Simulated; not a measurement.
# F on Zn(0001): change of the work function, part 2 of 4

Wanted: Δφ(θ) for F/Zn(0001), starting from the bridge site.

Plane-wave DFT, PBEsol, built-in PAW (the session's first sound run).

So far, work function, upper face (eV): step 2 (the clean slab) 4.38.

### Step 3. Adsorbate added, k-mesh 7×7×1, coverage 0.25 ML

System of this step: F/Zn(0001). The cell holds 17 atoms: 16 Zn and 1 F. Its edges and angles: a = 5.320 Å, b = 5.320 Å, c = 26.287 Å, α = 90.0°, β = 90.0°, γ = 60.0°. Vacuum lies along c.

The clean slab as it ended is repeated in the plane and the adsorbate is set on one face; the cell's size fixes the coverage, and the k-mesh shrinks with it to keep the sampling density about even. Adsorbate and upper layers relax, since the dipole depends on the height.

File input.yaml:

```yaml
crystal:
  lattice:
    - [5.32, 0.0, 0.0]
    - [2.66, 4.6072551482, 0.0]
    - [0.0, 0.0, 26.287235569]
  atoms:
    - { symbol: Zn, position: [0.3333333333, 0.3333333333, 0.3423714896] }
    - { symbol: Zn, position: [0.0, 0.0, 0.4362756201] }
    - { symbol: Zn, position: [0.3333333333, 0.3333333333, 0.5229132132] }
    - { symbol: Zn, position: [0.0, 0.0, 0.6120551245] }
    - { symbol: Zn, position: [0.3333333333, 0.8333333333, 0.3423714896] }
    - { symbol: Zn, position: [0.0, 0.5, 0.4362756201] }
    - { symbol: Zn, position: [0.3333333333, 0.8333333333, 0.5229132132] }
    - { symbol: Zn, position: [0.0, 0.5, 0.6120551245] }
    - { symbol: Zn, position: [0.8333333333, 0.3333333333, 0.3423714896] }
    - { symbol: Zn, position: [0.5, 0.0, 0.4362756201] }
    - { symbol: Zn, position: [0.8333333333, 0.3333333333, 0.5229132132] }
    - { symbol: Zn, position: [0.5, 0.0, 0.6120551245] }
    - { symbol: Zn, position: [0.8333333333, 0.8333333333, 0.3423714896] }
    - { symbol: Zn, position: [0.5, 0.5, 0.4362756201] }
    - { symbol: Zn, position: [0.8333333333, 0.8333333333, 0.5229132132] }
    - { symbol: Zn, position: [0.5, 0.5, 0.6120551245] }
    - { symbol: F, position: [0.25, 0.0, 0.6576285104] }
kpoints:
  mp_grid: { grid: [7, 7, 1] }
hamiltonian:
  xc: pbesol
scf:
  occupations: { method: fermi_dirac, width: 0.1 }
  convergence: { dr2_threshold: 1.0e-08 }
efield:
  axis: 3
  dipole_correction: true
  ramp_position: 0.97
  ramp_width: 0.06
relax:
  f_tol: 0.02
  max_steps: 60
  constraints: [{ sites: [0, 1, 4, 5, 8, 9, 12, 13] }]
output:
  bader: true
  dos: { projected: true, e_range: [-8, 4] }
  write_potential: true
  write_density: true
  volumetric_format: npy
  elf: true
```

Run with:

```bash
$ dft run input.yaml --threads 4 --pin off --max-ram 12288MiB --backend cpu --events-out ev --progress --plain --runs-dir out
```

Numbers of over 12 decimals in the logs are rounded to 6 here.

What it wrote:

```text
[...]
Crystal: 17 atoms, lattice volume = 644.316 Å³
Basis set: ecut = 420 eV, 12585 PW (Γ), exchange–correlation on 72×72×360 points (8 copies of the dense FFT grid, shifted against one another)
Bands: 120, of which v1, the nominal top of the filled ones, is band 100 counted from 1 (99 counted from 0)
Symmetry: 2 space group operations
[...]
k-points: 16 of 49 (time reversal used)
[...]
SCF iter   1: F=—  HF=-53292.551508 eV  |F-HF|=—  |Δ(HF+E_count)|=         —  Δρ=4.30e-3  dr2=5.85e-1  ethr=1.77e-3  p=-0.038 e·Å  D=-1.07e-2 V/Å  ΔV_dip=0.28 eV  dr2_dipole=1.02e-2  V_vac-E_F(+/−)=4.49/4.21 eV  ⟨swp⟩=13.0  Hψ=11919  notcnv=0  defer=47
[...]
SCF iter   9: F=-53292.501187 eV  HF=-53292.501187 eV  |F-HF|=3.11e-8  |Δ(HF+E_count)|=   1.67e-7  Δρ=1.20e-6  dr2=7.68e-9  ethr=5.03e-12  p=-0.048 e·Å  D=-1.35e-2 V/Å  ΔV_dip=0.36 eV  dr2_dipole=1.58e-11  V_vac-E_F(+/−)=4.57/4.21 eV  ⟨swp⟩=18.4  Hψ=19088  notcnv=0
SCF 1 converged in 9 iterations: F = -53292.501187 eV  dr2 = 7.68e-9
[...]
relax step   1: F+E_penalty+E_count = -53292.50118656 eV  Δ(F+E_penalty+E_count) = +0.000e0 eV  max|allowed force component| = 4.367e0 eV/Å  Δτ_max = 0.0000 Å  (9 SCF iters, accepted)
[...]
SCF iter   9: F=-53292.978473 eV  HF=-53292.978473 eV  |F-HF|=7.37e-8  |Δ(HF+E_count)|=   2.15e-8  Δρ=5.53e-7  dr2=1.49e-9  ethr=5.03e-12  p=-0.086 e·Å  D=-2.42e-2 V/Å  ΔV_dip=0.64 eV  dr2_dipole=2.18e-11  V_vac-E_F(+/−)=4.85/4.21 eV  ⟨swp⟩=15.8  Hψ=17052  notcnv=0
SCF 2 converged in 9 iterations: F = -53292.978473 eV  dr2 = 1.49e-9
[...]
relax step   2: F+E_penalty+E_count = -53292.97847345 eV  Δ(F+E_penalty+E_count) = -4.773e-1 eV  max|allowed force component| = 2.444e0 eV/Å  Δτ_max = 0.1009 Å  (9 SCF iters, accepted)
SCF iter   1: F=—  HF=-53293.292302 eV  |F-HF|=—  |Δ(HF+E_count)|=         —  Δρ=4.14e-3  dr2=1.82e-1  ethr=1.08e-3  p=-0.086 e·Å  D=-2.42e-2 V/Å  ΔV_dip=0.64 eV  dr2_dipole=5.40e-2  V_vac-E_F(+/−)=4.88/4.24 eV  ⟨swp⟩=4.3  Hψ=5373  notcnv=0  defer=96
[...]
SCF iter   9: F=-53293.248978 eV  HF=-53293.248978 eV  |F-HF|=4.01e-8  |Δ(HF+E_count)|=   1.57e-7  Δρ=8.07e-7  dr2=3.88e-9  ethr=5.03e-12  p=-0.147 e·Å  D=-4.14e-2 V/Å  ΔV_dip=1.09 eV  dr2_dipole=1.51e-10  V_vac-E_F(+/−)=5.31/4.22 eV  ⟨swp⟩=16.1  Hψ=17940  notcnv=0
SCF 3 converged in 9 iterations: F = -53293.248978 eV  dr2 = 3.88e-9
relax step   3: F+E_penalty+E_count = -53293.24897821 eV  Δ(F+E_penalty+E_count) = -2.705e-1 eV  max|allowed force component| = 5.222e-1 eV/Å  Δτ_max = 0.1931 Å  (9 SCF iters, accepted)
[...]
relax step   4: F+E_penalty+E_count = -53293.27059143 eV  Δ(F+E_penalty+E_count) = -2.161e-2 eV  max|allowed force component| = 7.970e-2 eV/Å  Δτ_max = 0.2000 Å  (9 SCF iters, accepted)
[...]
relax step   5: F+E_penalty+E_count = -53293.27337748 eV  Δ(F+E_penalty+E_count) = -2.786e-3 eV  max|allowed force component| = 2.855e-2 eV/Å  Δτ_max = 0.0396 Å  (8 SCF iters, accepted)
SCF iter   1: F=—  HF=-53293.273487 eV  |F-HF|=—  |Δ(HF+E_count)|=         —  Δρ=2.60e-4  dr2=2.74e-4  ethr=1.48e-6  p=-0.179 e·Å  D=-5.01e-2 V/Å  ΔV_dip=1.32 eV  dr2_dipole=2.58e-5  V_vac-E_F(+/−)=5.54/4.22 eV  ⟨swp⟩=3.2  Hψ=4400  notcnv=0  defer=107
[...]
SCF iter   6: F=-53293.273521 eV  HF=-53293.273521 eV  |F-HF|=1.14e-7  |Δ(HF+E_count)|=   2.49e-7  Δρ=1.01e-6  dr2=4.45e-9  ethr=5.03e-12  p=-0.177 e·Å  D=-4.96e-2 V/Å  ΔV_dip=1.30 eV  dr2_dipole=3.22e-11  V_vac-E_F(+/−)=5.52/4.22 eV  ⟨swp⟩=13.6  Hψ=17573  notcnv=0
SCF 6 converged in 6 iterations: F = -53293.273521 eV  dr2 = 4.45e-9
relax step   6: F+E_penalty+E_count = -53293.27352138 eV  Δ(F+E_penalty+E_count) = -1.439e-4 eV  max|allowed force component| = 4.379e-3 eV/Å  Δτ_max = 0.0109 Å  (6 SCF iters, accepted)
NSCF: frozen V_eff on 16 k-points
[...]
SCF converged after 6 iterations
Free energy (F): -53293.273521 eV
[...]
Internal energy: -53293.145336 eV  (E = F + TS)
E sigma→0 (E₀):  -53293.209429 eV
Entropy (-TS):   -0.128185 eV (-7.540 meV/atom)
Fermi energy:    1.158893 eV
Dipole field:    D = -0.049629 V/Å  (p = -0.176713 e·Å, saw-weighted, corrected)
Work function:   Φ+ = 5.5239 eV   Φ− = 4.2193 eV
[...]
--- Forces (eV/Å), atoms counted from 1 ---
  atom   1  Zn    -0.01097634    -0.01795374     0.15264727
  atom   2  Zn     0.10854284    -0.02977408    -0.15025481
  atom   3  Zn     0.00065849    -0.00043378    -0.00042416
  atom   4  Zn    -0.00083687     0.00308297     0.00071738
  atom   5  Zn     0.00000000     0.02660767     0.20651189
  atom   6  Zn     0.00000000    -0.03931044    -0.20506962
  atom   7  Zn     0.00000000    -0.00086902    -0.00043373
  atom   8  Zn     0.00000000    -0.00061716    -0.00077132
  atom   9  Zn     0.01097634    -0.01795374     0.15264727
  atom  10  Zn    -0.10854284    -0.02977408    -0.15025481
  atom  11  Zn    -0.00065849    -0.00043378    -0.00042416
  atom  12  Zn     0.00083687     0.00308297     0.00071738
  atom  13  Zn     0.00000000     0.01088083     0.14840565
  atom  14  Zn     0.00000000     0.09758156    -0.15427400
  atom  15  Zn     0.00000000     0.00083456    -0.00045378
  atom  16  Zn     0.00000000    -0.00057098     0.00074302
  atom  17  F      0.00000000    -0.00437912    -0.00000682
  max |Σ_I F_I| component: 2.27e-5 eV/Å
--- Band table (eV; the first three rows and the last of 16) ---
  k-point 0: bands = [... 96 lower, -0.3727, -0.3495, -0.2155, -0.0688, 0.4911, 1.6785, 1.8638, 1.8751, ... 16 higher]
  k-point 1: bands = [... 96 lower, -0.0409, -0.0033, 0.0842, 0.5463, 0.9030, 1.8327, 1.9732, 2.2605, ... 16 higher]
  k-point 2: bands = [... 96 lower, -0.0726, -0.0569, 0.4808, 1.2894, 1.4967, 2.5163, 2.6810, 2.9445, ... 16 higher]
  k-point 15: bands = [... 96 lower, 0.6921, 0.7110, 1.3952, 1.7890, 1.8203, 2.3229, 2.5452, 2.9203, ... 16 higher]
--- Relaxed structure (6 steps of the walk, 6 accepted, 0 SCFs on fresh bases) ---
  F+E_penalty+E_count = -53293.27352138 eV   max|allowed force component| = 4.379e-3 eV/Å
  atoms:
    - { symbol: Zn, position: [0.333333, 0.333333, 0.3423714896] }
    - { symbol: Zn, position: [0.0, 0.0, 0.4362756201] }
    - { symbol: Zn, position: [0.334210, 0.330447, 0.522670] }
    - { symbol: Zn, position: [-0.011946, -0.00168279, 0.620913] }
    - { symbol: Zn, position: [0.33333333335, 0.8333333333, 0.3423714896] }
    - { symbol: Zn, position: [2.7755575615628914e-17, 0.500000, 0.4362756201] }
    - { symbol: Zn, position: [0.331494, 0.837011, 0.528710] }
    - { symbol: Zn, position: [-0.00541766, 0.510835, 0.607088] }
    - { symbol: Zn, position: [0.83333333335, 0.333333, 0.3423714896] }
    - { symbol: Zn, position: [0.5, 0.0, 0.4362756201] }
    - { symbol: Zn, position: [0.835342, 0.330447, 0.522670] }
    - { symbol: Zn, position: [0.513629, -0.00168279, 0.620913] }
    - { symbol: Zn, position: [0.833333, 0.8333333333, 0.3423714896] }
    - { symbol: Zn, position: [0.5, 0.500000, 0.4362756201] }
    - { symbol: Zn, position: [0.831300, 0.837399, 0.520521] }
    - { symbol: Zn, position: [0.508770, 0.482460, 0.608614] }
    - { symbol: F, position: [0.254866, -0.00973123, 0.674969] }
--- Bader charges: 17 sites ---
  site symbol  charge [e]  shift [e]
     0     Zn      0.0207     0.0000
     1     Zn     -0.0191     0.0000
     2     Zn     -0.0146     0.0000
     3     Zn      0.3587     0.0019
     4     Zn      0.0219     0.0000
     5     Zn     -0.0216     0.0000
     6     Zn     -0.0197     0.0000
     7     Zn      0.0372     0.0000
     8     Zn      0.0207     0.0000
     9     Zn     -0.0191     0.0000
    10     Zn     -0.0146     0.0000
    11     Zn      0.3587     0.0019
    12     Zn      0.0207     0.0000
    13     Zn     -0.0159     0.0000
    14     Zn     -0.0087     0.0001
    15     Zn      0.0147     0.0001
    16      F     -0.7203     0.0039
  estimated error of the sums over rays = 4.6e-4 e
```

Wall time 5.6 min (4 threads of Arm Neoverse V1, shared host); peak memory 2.4 GiB.

This run has no spin polarisation although its electron count is odd.

Relaxation path:

| step | energy less that of the first step (eV) | largest force component (eV/Å) |
| --- | --- | --- |
| 1 | 0.0000 | 4.3672 |
| 2 | -0.4773 | 2.4445 |
| 3 | -0.7478 | 0.5222 |
| 4 | -0.7694 | 0.0797 |
| 5 | -0.7722 | 0.0285 |
| 6 | -0.7723 | 0.0044 |

Forces are held to the 2 operations that the run works with; a distortion that breaks them can't arise in this run.

The atoms that moved most (Å):

| atom | dx | dy | dz | length |
| --- | --- | --- | --- | --- |
| F17 | 0.000 | -0.045 | 0.456 | 0.458 |
| Zn4 | -0.068 | -0.008 | 0.233 | 0.243 |
| Zn12 | 0.068 | -0.008 | 0.233 | 0.243 |
| Zn7 | 0.000 | 0.017 | 0.152 | 0.153 |
| Zn8 | 0.000 | 0.050 | -0.131 | 0.140 |
| Zn16 | 0.000 | -0.081 | -0.090 | 0.121 |
| Zn15 | 0.000 | 0.019 | -0.063 | 0.066 |
| Zn11 | 0.003 | -0.013 | -0.006 | 0.015 |

Final coordinates:

```
Zn F
1.0
     5.32000    0.00000    0.00000
     2.66000    4.60726    0.00000
     0.00000    0.00000   26.28724
Zn F
16 1
Direct
  0.33333 0.33333 0.34237
  0.00000 0.00000 0.43628
  0.33421 0.33045 0.52267
  0.98805 0.99832 0.62091
  0.33333 0.83333 0.34237
  0.00000 0.50000 0.43628
  0.33149 0.83701 0.52871
  0.99458 0.51084 0.60709
  0.83333 0.33333 0.34237
  0.50000 0.00000 0.43628
  0.83534 0.33045 0.52267
  0.51363 0.99832 0.62091
  0.83333 0.83333 0.34237
  0.50000 0.50000 0.43628
  0.83130 0.83740 0.52052
  0.50877 0.48246 0.60861
  0.25487 0.99027 0.67497
```

Numbers from this step:

```
energy at zero smearing        : -53293.2094 eV
work function, upper face      : 5.524 eV
work function, lower face      : 4.219 eV
dipole along the normal        : -0.1767 e·Å
step between the vacuum levels : 1.305 eV
```

Running mean over 2.468 Å of the planar mean; the ramp of the sawtooth is left out. The electron's electrostatic potential energy less the Fermi level by z:

z (Å), electron's electrostatic potential energy less the Fermi level (eV) and a bar from the least value:
```
      3.5       4.22 ###########################
      4.0       4.22 ###########################
      4.5       4.22 ###########################
      5.0       4.21 ###########################
      5.5       4.20 ###########################
      6.0       4.15 ###########################
      6.5       3.95 ##########################
      7.0       3.23 #########################
      7.5       0.76 ###################
      8.0      -2.88 ###########
      8.5      -5.44 #####
      9.0      -6.19 ###
      9.5      -6.34 ###
     10.0      -6.39 ###
     10.5      -6.43 ###
     11.0      -6.46 ###
     11.5      -6.57 ##
     12.0      -7.12 #
     12.5      -7.67 
     13.0      -7.42 #
     13.5      -6.75 ##
     14.0      -6.66 ##
     14.5      -6.94 ##
     15.0      -6.97 ##
     15.5      -6.63 ##
     16.0      -6.34 ###
     16.5      -6.08 ####
     17.0      -4.33 ########
     17.5      -0.75 ################
     18.0       2.42 #######################
     18.5       3.95 ##########################
     19.0       4.84 ############################
     19.5       5.40 ##############################
     20.0       5.51 ##############################
     20.5       5.52 ##############################
     21.0       5.52 ##############################
     21.5       5.52 ##############################
     22.0       5.52 ##############################
     22.5       5.52 ##############################
     23.0       5.52 ##############################
```

The density of states has structure finer than the step of the table below, so its rows give means over 0.25 eV, whole bins alone (the curve runs from -8 to 1.98 eV). Peaks (eV: height): -7.760: 123, -7.580: 138, -7.430: 139, -7.190: 145, -7.040: 156, -6.950: 203, -6.860: 125.

Density of states against energy, zero at the Fermi level; means over each step:

energy (eV), density of states (states/eV a cell) and a bar:
```
    -7.75         83 #################
    -7.50        109 #######################
    -7.25        118 ########################
    -7.00        144 ##############################
    -6.75         42 #########
    -6.50          7 #
    -6.25          5 #
    -6.00          2 
    -5.75          4 
    -5.50          6 #
    -5.25          5 #
    -5.00          7 #
    -4.75          6 #
    -4.50          7 #
    -4.25          5 #
    -4.00          6 #
    -3.75          5 #
    -3.50          5 #
    -3.25          3 
    -3.00          4 #
    -2.75          3 
    -2.50          7 #
    -2.25          6 #
    -2.00          4 
    -1.75          3 
    -1.50          4 
    -1.25          7 #
    -1.00          6 #
    -0.75          5 #
    -0.50          5 #
    -0.25          4 
     0.00          5 #
     0.25          4 #
     0.50          4 
     0.75          4 
     1.00          2 
     1.25          7 #
     1.50          7 #
     1.75          6 #
```

Projected DOS per atom over height of the atomic layer and energy from the Fermi level. Layers: Zn4 Zn4 Zn4 Zn4 F from below.

Values in states/eV, 22 rows by 5 columns, each cell a mean:
```
0.1 0.1 0.1 0.1 0.0
0.2 0.2 0.2 0.2 0.1
0.1 0.1 0.1 0.1 0.0
0.1 0.1 0.1 0.1 0.1
0.0 0.1 0.1 0.1 0.1
0.1 0.1 0.1 0.1 0.1
0.1 0.1 0.1 0.1 0.1
0.2 0.2 0.1 0.2 0.1
0.1 0.1 0.1 0.1 0.1
0.3 0.2 0.2 0.2 0.3
0.2 0.1 0.1 0.2 0.3
0.2 0.2 0.2 0.2 0.4
0.3 0.3 0.2 0.2 0.9
0.2 0.2 0.2 0.2 1.7
0.2 0.2 0.2 0.2 3.0
0.2 0.2 0.2 0.3 2.3
0.3 0.2 0.3 0.4 0.9
0.1 0.1 0.1 0.1 0.2
0.4 0.3 0.3 0.6 0.2
7.6 4.2 4.1 7.7 0.3
8.0 7.2 6.9 7.1 1.1
5.1 6.3 5.8 4.9 0.5
```
Columns: height of the atomic layer (Å) from 9 to 17.7 (not evenly spaced); rows upwards: energy from the Fermi level (eV) from -7.96 to 1.95.

ELF in the ca plane at fractional y = 0.000, with atoms of Zn and F within 0.2 Å of it. It is the smooth field of the valence electrons, not physical close to the nuclei.

Ten even steps from '0' (0.00) to '9' (0.79), each cell a mean:
```
44432100023444442220001110000000000000000000
32332211223332332222112210000000000000000000
22223333333222222233333321000000000000000000
22223333333222222233344421000000000000000000
22222222233222222222222220000000000000000000
33332200123333332221002210000000000000000000
55432100023455443210001110000000000000000000
44332100023444443220001244310000000000000000
32332211223332233222113799731000000000000000
22223333333222222322127989952000000000000000
22223433333222222332128879962000000000000000
22223222223322223322115999851000000000000000
33332200123433333221001477520000000000000000
55432100022455443210001112100000000000000000
```
Columns run along c (16.0 Å, from fractional 0.34 to 0.95 of the cell), rows up along a (5.3 Å). Atoms in or near the plane, at fractional coordinates: Zn at (0.44, 0.00), Zn at (0.62, 0.99), Zn at (0.44, 0.50), Zn at (0.62, 0.51), F at (0.67, 0.25).

Valence density in the ca plane at fractional y = 0.000, with atoms of Zn and F within 0.2 Å of it. It is the smooth field of the valence electrons, not physical close to the nuclei.

Ten steps, logarithmic in the rise over the least value, from '0' (0 e/Å³) to '9' (32 e/Å³), each cell a mean:
```
11001378521111100126973100000000000000000000
11001133211111100013431000000000000000000000
21100111111122110011111000000000000000000000
22100011101122210001110000000000000000000000
11100122111112110012221000000000000000000000
11001256411111100125762000000000000000000000
10001489621011100137983100000000000000000000
11001378521011100125862110000000000000000000
11001233210011110012322333100000000000000000
21100111100112210001112575200000000000000000
22100011100112211000113676300000000000000000
11100122110111110011112454200000000000000000
11001256411011110013542221000000000000000000
10001499621011100127983100000000000000000000
```
Columns run along c (16.0 Å, from fractional 0.34 to 0.95 of the cell), rows up along a (5.3 Å). Atoms in or near the plane, at fractional coordinates: Zn at (0.44, 0.00), Zn at (0.62, 0.99), Zn at (0.44, 0.50), Zn at (0.62, 0.51), F at (0.67, 0.25).

Electrostatic potential energy in the ca plane at fractional y = 0.000, with atoms of Zn and F within 0.2 Å of it. With pseudopotentials it is smooth inside the atoms' cores, unlike the true potential.

Values in eV, 8 rows by 16 columns, each cell a mean:
```
  0  -3 -32 -10   0   1  -7 -35  -7   5   6   6   6   6   6   6
-10   2  -4   0 -12  -5   1  -7   2   5   6   6   6   6   6   6
 -7   1 -11  -2  -8  -3   0 -15   0   5   6   6   6   6   6   6
  2  -5 -37 -13   1   2 -10 -39  -9   5   6   6   6   6   6   6
  1  -3 -33 -10   1   0  -6 -31  -7   5   7   6   6   6   6   6
-10   2  -4   1  -7 -10   2  -2 -24 -14   7   6   6   6   6   6
 -7   1 -11  -1  -5  -7   0  -9 -18  -8   7   6   6   6   6   6
  2  -5 -37 -13   2   2  -8 -36  -8   6   7   6   6   6   6   6
```
Columns run along c (16.0 Å, from fractional 0.34 to 0.95 of the cell; values clipped at the 3rd and 97th percentile), rows up along a (5.3 Å). Atoms in or near the plane, at fractional coordinates: Zn at (0.44, 0.00), Zn at (0.62, 0.99), Zn at (0.44, 0.50), Zn at (0.62, 0.51), F at (0.67, 0.25).

The relaxation took 6 steps and lowered the energy by 0.77 eV; the largest force on the free atoms ends at 0.0044 eV/Å.

By hand: a sheet of dipoles makes a step −p/(ε₀A) in the electron's potential. With e/ε₀ = 180.95 V·Å, p = -0.1767 e·Å and A = 24.51 Å², that is −180.95 × (-0.1767) / 24.51 = +1.305 eV, and the two vacuum levels of the run differ by +1.305 eV.

The covered face has 5.52 eV, +1.14 eV against the clean one; the bare back face has moved by -0.08 eV, a measure of how thin the slab is.

(Continued in part 3 of 4.)

[Logs are printed without paths, hosts, clocks, repeated set-up lines and the standing remarks that a program may print on its own settings, such as how far it seeks lower states.]

[Hosts, paths, dates, database ids (printed as entryN), source tags and the programs' standing remarks are cut or masked in the printed files.]

[Maps of the electrostatic potential energy from the program leave out the sawtooth potential of an applied field or a dipole correction, so their vacuum need not be flat; planar profiles and work functions include it.]

[The density of states shown here was stored with 400 of the rows of the run's finer table, so its peaks can read low, often by over a quarter, or be missed, and its means over a window can be off by a tenth or more.]
